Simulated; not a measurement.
# Calculated records

```xyz
4
Lattice="2.508 0.000 0.000 -1.254 2.172 0.000 0.000 0.000 36.541" Properties=species:S:1:pos:R:3 subject="The hBN bilayer (AB) between two gates" method="plane-wave DFT, PBE-D3(BJ), built-in PAW (and 1 further level or step)" program="unnamed code" settings_of_one_run="cutoff 420 eV, 66×66×1 k-mesh, Fermi-Dirac occupations, smearing width 0.02585 eV, 2 layers, stack hBN bilayer (AB), gates two, alike, added electrons 0, PAW set soft 2, distance from the layer to a gate 5 Å" cost="12 runs, 18 min in all on 4 threads of Intel Xeon at 2.50GHz (Skylake/Cascade Lake), shared host (the runs of this entry)" notes="The program’s warnings: xc potential rough in thin density." gap_with_uncharged_gates="4.49 eV" gate_voltage_at_10x1e13_holes_per_cm2="-5.94 V" gate_voltage_at_10x1e13_electrons_per_cm2="+5.71 V" total_capacitance_near_8x1e13_holes_per_cm2="4.34 µF/cm²"
N     1.254    0.724   16.600
B     0.000    1.448   16.601
N     0.000    0.000   19.941
B     1.254    0.724   19.940
```

[Logs are printed without paths, hosts, clocks, repeated set-up lines and the standing remarks that a program may print on its own settings, such as how far it seeks lower states.]

[Hosts, paths, dates, database ids (printed as entryN), source tags and the programs' standing remarks are cut or masked in the printed files.]

[Maps of the electrostatic potential energy from the program leave out the sawtooth potential of an applied field or a dipole correction, so their vacuum need not be flat; planar profiles and work functions include it.]
